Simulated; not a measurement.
# BaZnPd in the AlB2 type: phonon-mediated transition temperature

Wanted: λ, ω_log and Tc of BaZnPd in the AlB2 type. The cell shown first is a relaxed one, from steps not shown here.

Main program and level: unnamed code; DFT PBE, scalar-relativistic, plane waves, PAW; PAW set soft_1.

Report form: the programs' logs are mostly left out.

The structure was built from a prototype and need not be the compound's stable phase.

### 1. The cell after earlier relaxation steps

Symmetry: P-6m2, No. 187, hexagonal system. The conventional cell has a = 4.529 Å, b = 4.529 Å, c = 4.584 Å, α = 90.00°, β = 90.00°, γ = 120.00°. Ba has 6 Zn at 3.48 Å and 6 Pd at 3.48 Å nearest. Nearest to Zn lie 3 Pd at 2.62 Å and 6 Ba at 3.48 Å. Pd has 3 Zn at 2.62 Å and 6 Ba at 3.48 Å nearest. Farther neighbours are not listed.

### 2. Resistivity: q 3×3×2, k 6×6×6, scattering 8×8×8

The run that gives the couplings also evaluates McMillan's and Allen and Dynes's formulas and, where asked, the Eliashberg equations, over a range of μ*.

The input, input.yaml:

```yaml
crystal:
  lattice:
    - [4.5294048752, 2.795e-06, 0.0]
    - [-2.2647048581, 3.9225782885, 0.0]
    - [0.0, 0.0, 4.5843473109]
  atoms:
    - { symbol: Ba, position: [0.0, 0.0, 0.0] }
    - { symbol: Zn, position: [0.3333333333, 0.6666666667, 0.5] }
    - { symbol: Pd, position: [0.6666666667, 0.3333333333, 0.5] }
kpoints:
  mp_grid: { grid: [6, 6, 6] }
hamiltonian:
  xc: pbe
  pseudopotentials: { kind: paw, paw: { folder: soft_1 } }
scf:
  occupations: { method: methfessel_paxton, width: 0.2 }
output:
  eigenvalues: true
phonons:
  method: dfpt
  qmesh: [3, 3, 2]
  temperatures: { t_max: 1000, t_step: 50 }
  qpath:
    path:
      - [[0.0, 0.0, 0.0], [0.5, 0.0, 0.0], [0.33333333, 0.33333333, 0.0], [0.0, 0.0, 0.0], [0.0, 0.0, 0.5], [0.5, 0.0, 0.5], [0.33333333, 0.33333333, 0.5], [0.0, 0.0, 0.5]]
      - [[0.5, 0.0, 0.5], [0.5, 0.0, 0.0]]
      - [[0.33333333, 0.33333333, 0.5], [0.33333333, 0.33333333, 0.0]]
    npoints: 10
  electrical_resistivity:
    mesh: [8, 8, 8]
    temperatures: [20.0, 50.0, 77.0, 100.0, 150.0, 200.0, 300.0, 400.0, 600.0, 800.0]
  superconductivity: { mesh: [8, 8, 8] }
```

The run is started by

```console
$ dft run input.yaml --threads 4 --pin off --max-ram 12288MiB --backend cpu --events-out ev --progress --plain --runs-dir out
```

Elapsed: 7.2 min, on 4 threads of Arm Neoverse V1, shared host; peak memory 2.6 GiB; 28 min of CPU time.

Numbers from this step:

```yaml
volume_per_atom: 27.15 Å³/atom
metallic_on_mesh: yes
gap_on_the_k_mesh: 0 eV
zero_point_energy: 0.05071 eV/cell
share_of_imaginary_modes_in_the_plain_interpolation_between_solved_wavevectors: 0
highest_frequency_solved_or_plainly_interpolated: 155 cm⁻¹
debye_temperature_second_moment: 183 K
resistivity_at_300_k: 20.33 μΩ cm, mean of the axes
coupling_constant_lambda: 0.2387
density_of_states_at_the_fermi_level: 0.5894 states/eV a spin and cell
log_mean_phonon_energy_omega_log: 8.951 meV
transport_coupling_constant_lambda_tr: 0.2334, 0.2334, 0.2397 (xx, yy, zz)
drude_plasma_energy: 4.167, 4.167, 3.105 eV (xx, yy, zz)
resistivity_times_mean_free_path: 18.85, 18.85, 31.78 × 10⁻¹⁶ Ω m² (xx, yy, zz)
second_moment_phonon_energy_omega: 10.62 meV
```

An empty cell: under 1 mK by a formula, or no transition down to the floor of the Eliashberg search. Transition temperatures:

| μ* | McMillan Tc (K) | Allen–Dynes Tc (K) |
| --- | --- | --- |
| 0.08 | 0.0134 | 0.0136 |
| 0.1 | 0.00265 | 0.00267 |
| 0.12 | - | - |
| 0.13 | - | - |
| 0.14 | - | - |
| 0.16 | - | - |
| 0.2 | - | - |

### 3. Coupling and resistivity: scattering mesh 12×12×12

The next rung changes the scattering mesh, which samples the Fermi surface.

input.yaml, as its differences from that of step 2:

```diff
@@ -29,4 +29,4 @@
   electrical_resistivity:
-    mesh: [8, 8, 8]
+    mesh: [12, 12, 12]
     temperatures: [20.0, 50.0, 77.0, 100.0, 150.0, 200.0, 300.0, 400.0, 600.0, 800.0]
-  superconductivity: { mesh: [8, 8, 8] }
+  superconductivity: { mesh: [12, 12, 12] }
```

Elapsed: 18 min, on 4 threads; peak memory 6.9 GiB.

This step gave:

- resistivity at 300 K: 20.49 μΩ cm, mean of the axes
- coupling constant λ: 0.2794
- density of states at the Fermi level: 0.6693 states/eV a spin and cell
- log mean phonon energy ħω_log: 9.09 meV
- transport coupling constant λ_tr: 0.2768, 0.2768, 0.2735 (xx, yy, zz)
- Drude plasma energy: 4.689, 4.689, 3.15 eV (xx, yy, zz)
- resistivity times mean free path: 15.73, 15.73, 29.99 × 10⁻¹⁶ Ω m² (xx, yy, zz)
- second-moment phonon energy ħω₂: 10.79 meV

An empty cell: under 1 mK by a formula, or no transition down to the floor of the Eliashberg search. Transition temperatures:

| μ* | McMillan Tc (K) | Allen–Dynes Tc (K) |
| --- | --- | --- |
| 0.08 | 0.0675 | 0.0682 |
| 0.1 | 0.0239 | 0.0241 |
| 0.12 | 0.00595 | 0.006 |
| 0.13 | 0.00245 | 0.00247 |
| 0.14 | - | - |
| 0.16 | - | - |
| 0.2 | - | - |

Between step 2 and this run (scattering mesh 12×12×12) the value for the coupling constant λ moves from 0.239 to 0.279 (+17 %).

### 4. Electron–phonon run: q 3×3×2, k 9×9×6, scattering 12×12×8

The next rung changes the k mesh of the density and its response; the scattering mesh, which samples the Fermi surface.

input.yaml, as its differences from that of step 3:

```diff
@@ -10,3 +10,3 @@
 kpoints:
-  mp_grid: { grid: [6, 6, 6] }
+  mp_grid: { grid: [9, 9, 6] }
 hamiltonian:
@@ -29,4 +29,4 @@
   electrical_resistivity:
-    mesh: [12, 12, 12]
+    mesh: [12, 12, 8]
     temperatures: [20.0, 50.0, 77.0, 100.0, 150.0, 200.0, 300.0, 400.0, 600.0, 800.0]
-  superconductivity: { mesh: [12, 12, 12] }
+  superconductivity: { mesh: [12, 12, 8] }
```

Elapsed: 24 min, on 4 threads; peak memory 6.9 GiB; 1.6 h of CPU time.

This step gave:

```yaml
zero_point_energy: 0.05079 eV/cell
highest_frequency_solved_or_plainly_interpolated: 155.8 cm⁻¹
resistivity_at_300_k: 20.48 μΩ cm, mean of the axes
coupling_constant_lambda: 0.2721
density_of_states_at_the_fermi_level: 0.6745 states/eV a spin and cell
log_mean_phonon_energy_omega_log: 9.155 meV
transport_coupling_constant_lambda_tr: 0.2718, 0.2718, 0.2643 (xx, yy, zz)
drude_plasma_energy: 4.69, 4.69, 3.081 eV (xx, yy, zz)
resistivity_times_mean_free_path: 15.79, 15.79, 31.6 × 10⁻¹⁶ Ω m² (xx, yy, zz)
second_moment_phonon_energy_omega: 10.80 meV
```

An empty cell: under 1 mK by a formula, or no transition down to the floor of the Eliashberg search. Transition temperatures:

| μ* | McMillan Tc (K) | Allen–Dynes Tc (K) |
| --- | --- | --- |
| 0.08 | 0.0538 | 0.0543 |
| 0.1 | 0.0176 | 0.0178 |
| 0.12 | 0.00389 | 0.00392 |
| 0.13 | 0.00147 | 0.00148 |
| 0.14 | - | - |
| 0.16 | - | - |
| 0.2 | - | - |

The Eliashberg function α²F has structure finer than the step of the table below, so its rows give means over 0.5 meV, whole bins alone (the curve runs from 0.076 to 19.3 meV). Peaks (meV: height): α²F 6.12: 0.183, 8.24: 0.268, 9.30: 0.225, 10.05: 0.163, 13.53: 0.593, 18.21: 0.279; α²F tr 6.27: 0.163, 8.24: 0.258, 9.30: 0.231, 10.05: 0.172, 13.38: 0.567, 18.21: 0.315, 19.12: 0.449.

The Eliashberg function α²F by phonon energy; means over each step:

| phonon energy (meV) | α²F | α²F tr |
| --- | --- | --- |
| 0.5 | 0 | 0 |
| 1.0 | 6.9e-5 | 1.2e-5 |
| 1.5 | 3.6e-4 | 1.6e-4 |
| 2.0 | 0.00125 | 6.5e-4 |
| 2.5 | 0.00248 | 0.00140 |
| 3.0 | 0.00438 | 0.00275 |
| 3.5 | 0.00748 | 0.00520 |
| 4.0 | 0.0118 | 0.00915 |
| 4.5 | 0.0173 | 0.0148 |
| 5.0 | 0.0251 | 0.0228 |
| 5.5 | 0.0389 | 0.0352 |
| 6.0 | 0.119 | 0.103 |
| 6.5 | 0.148 | 0.145 |
| 7.0 | 0.134 | 0.137 |
| 7.5 | 0.0462 | 0.0454 |
| 8.0 | 0.137 | 0.135 |
| 8.5 | 0.167 | 0.180 |
| 9.0 | 0.170 | 0.183 |
| 9.5 | 0.133 | 0.140 |
| 10.0 | 0.136 | 0.146 |
| 10.5 | 0.0742 | 0.0737 |
| 11.0 | 0.0372 | 0.0343 |
| 11.5 | 0.0307 | 0.0343 |
| 12.0 | 0.0478 | 0.0510 |
| 12.5 | 0.0726 | 0.0738 |
| 13.0 | 0.123 | 0.132 |
| 13.5 | 0.406 | 0.378 |
| 14.0 | 0.0445 | 0.0467 |
| 14.5 | 0.00693 | 0.00799 |
| 15.0 | 0 | 0 |
| 15.5 | 0 | 0 |
| 16.0 | 0 | 0 |
| 16.5 | 0 | 0 |
| 17.0 | 0 | 0 |
| 17.5 | 0 | 0 |
| 18.0 | 0.0798 | 0.0922 |
| 18.5 | 0.154 | 0.164 |
| 19.0 | 0.259 | 0.270 |

The Eliashberg function α²F has structure finer than the step of the table below, so its rows give means over 0.5 meV, whole bins alone (the curve runs from 0.076 to 19.3 meV). Peaks (meV: height): α²F 8.24: 0.268, 9.30: 0.225, 13.53: 0.593, 18.21: 0.279; Ba 8.24: 0.124, 9.30: 0.134, 10.05: 0.116, 13.53: 0.171; Zn 13.38: 0.402, 18.21: 0.238; Pd 7.03: 0.102, 8.24: 0.120, 12.32: 0.0822, 19.12: 0.113.

The Eliashberg function α²F by phonon energy; means over each step:

| phonon energy (meV) | α²F | Ba | Zn | Pd |
| --- | --- | --- | --- | --- |
| 0.5 | 0 | 0 | 0 | 0 |
| 1.0 | 6.9e-5 | 1.2e-5 | 0 | 1.2e-5 |
| 1.5 | 3.6e-4 | 1.6e-4 | 7.9e-5 | 1.5e-4 |
| 2.0 | 0.00125 | 5.4e-4 | 2.5e-4 | 4.0e-4 |
| 2.5 | 0.00248 | 0.00111 | 5.0e-4 | 8.5e-4 |
| 3.0 | 0.00438 | 0.00191 | 9.2e-4 | 0.00152 |
| 3.5 | 0.00748 | 0.00335 | 0.00156 | 0.00259 |
| 4.0 | 0.0118 | 0.00523 | 0.00243 | 0.00413 |
| 4.5 | 0.0173 | 0.00762 | 0.00353 | 0.00616 |
| 5.0 | 0.0251 | 0.0108 | 0.00511 | 0.00921 |
| 5.5 | 0.0389 | 0.0163 | 0.00779 | 0.0149 |
| 6.0 | 0.119 | 0.0452 | 0.0245 | 0.0496 |
| 6.5 | 0.148 | 0.0477 | 0.0323 | 0.0680 |
| 7.0 | 0.134 | 0.0265 | 0.0228 | 0.0852 |
| 7.5 | 0.0462 | 0.0112 | 0.00575 | 0.0293 |
| 8.0 | 0.137 | 0.0617 | 0.0130 | 0.0624 |
| 8.5 | 0.167 | 0.0909 | 0.0150 | 0.0607 |
| 9.0 | 0.170 | 0.103 | 0.0139 | 0.0539 |
| 9.5 | 0.133 | 0.0862 | 0.0103 | 0.0365 |
| 10.0 | 0.136 | 0.0970 | 0.00965 | 0.0293 |
| 10.5 | 0.0742 | 0.0487 | 0.00708 | 0.0184 |
| 11.0 | 0.0372 | 0.0195 | 0.00398 | 0.0137 |
| 11.5 | 0.0307 | 0.0111 | 0.00258 | 0.0171 |
| 12.0 | 0.0478 | 0.00495 | 0.00554 | 0.0373 |
| 12.5 | 0.0726 | 0.00502 | 0.0167 | 0.0509 |
| 13.0 | 0.123 | 0.0231 | 0.0926 | 0.00740 |
| 13.5 | 0.406 | 0.104 | 0.285 | 0.0171 |
| 14.0 | 0.0445 | 0.0112 | 0.0325 | 7.1e-4 |
| 14.5 | 0.00693 | 0.00170 | 0.00514 | 7.7e-5 |
| 15.0 | 0 | 0 | 0 | 0 |
| 15.5 | 0 | 0 | 0 | 0 |
| 16.0 | 0 | 0 | 0 | 0 |
| 16.5 | 0 | 0 | 0 | 0 |
| 17.0 | 0 | 0 | 0 | 0 |
| 17.5 | 0 | 0 | 0 | 0 |
| 18.0 | 0.0798 | 0.00460 | 0.0684 | 0.00673 |
| 18.5 | 0.154 | 0.00830 | 0.127 | 0.0184 |
| 19.0 | 0.259 | 0.00659 | 0.186 | 0.0662 |

### 5. Outcome

```
meshes                        : q 3×3×2, k 9×9×6, scattering 12×12×8
coupling constant λ           : 0.272
log mean phonon energy ħω_log : 9.15 meV
Allen–Dynes Tc at μ* = 0.1    : 0.0178 K
Allen–Dynes Tc at μ* = 0.13   : 0.00148 K
```

In the last run (PBE, q 3×3×2, k 9×9×6, scattering 12×12×8), with λ = 0.27 and ħω_log = 9.15 meV, Tc at μ* = 0.13 is 0.0015 K by McMillan's formula and 0.0015 K by Allen and Dynes's. In that run Allen and Dynes's formula gives no transition above 0.05 K at μ* = 0.10 or more. The run's transport test calls it not converged in the mesh; ρ(300 K) moves by 12 % in the component that moves most. Over the runs, λ takes the values 0.239, 0.279 and 0.272, in the order shown. The structure is a hand-built model. The compound is a prototype filled by a generator; whether it can be made, and whether it orders so, was not tested. μ* is a typed number, phonons are harmonic, and spin fluctuations are left out; at μ* = 0.13 McMillan's formula turns 1 % in λ into about 21 % in Tc.

[Logs are printed without paths, hosts, clocks, repeated set-up lines and the standing remarks that a program may print on its own settings, such as how far it seeks lower states.]

[Hosts, paths, dates, database ids (printed as entryN), source tags and the programs' standing remarks are cut or masked in the printed files.]
